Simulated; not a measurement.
Entries from a set of simulations; values are calculated unless marked as measured.

```
! title: 4-layer H-GeGe-H chair (AA) in a perpendicular field
! method: plane-wave DFT, PBE-D3(BJ), built-in PAW (set soft_1); PAW set soft_1 (and 1 further level or step)
! program: unnamed code
! settings of one run: cutoff 420 eV, 12×12×1 k-mesh, Fermi-Dirac occupations, smearing width 0.02585 eV, 4 layers, stack 4-layer H-GeGe-H chair (AA), PAW set soft 1
! cost: 6 runs, 5.9 min in all on 4 threads of Intel Xeon Platinum 8488C (Sapphire Rapids), shared host (the runs of this entry)
! notes: The program’s warnings: xc potential rough in thin density. Semilocal functionals give gaps that are too small, and excitons are not included. Spin-orbit coupling is left out.
! gap without field: 0.876 eV
! ionisation energy, upper face: 4.90 eV
! electron affinity, upper face: 4.02 eV
! equivalent conductor thickness, atoms held: 14.7 Å
CELL_PARAMETERS angstrom
4.04805 0.00000 0.00000
-2.02402 3.50571 0.00000
0.00000 0.00000 36.31731
ATOMIC_POSITIONS crystal
H 0.66667 0.33333 0.24782
Ge 0.66667 0.33333 0.29051
Ge 0.33333 0.66667 0.31075
H 0.33333 0.66667 0.35334
H 0.66667 0.33333 0.38108
Ge 0.66667 0.33333 0.42368
Ge 0.33333 0.66667 0.44377
H 0.33333 0.66667 0.48636
H 0.66667 0.33333 0.51364
Ge 0.66667 0.33333 0.55623
Ge 0.33333 0.66667 0.57632
H 0.33333 0.66667 0.61892
H 0.66667 0.33333 0.64666
Ge 0.66667 0.33333 0.68925
Ge 0.33333 0.66667 0.70949
H 0.33333 0.66667 0.75218
```

[Logs are printed without paths, hosts, clocks, repeated set-up lines and the standing remarks that a program may print on its own settings, such as how far it seeks lower states.]

[Hosts, paths, dates, database ids (printed as entryN), source tags and the programs' standing remarks are cut or masked in the printed files.]

[Maps of the electrostatic potential energy from the program leave out the sawtooth potential of an applied field or a dipole correction, so their vacuum need not be flat; planar profiles and work functions include it.]
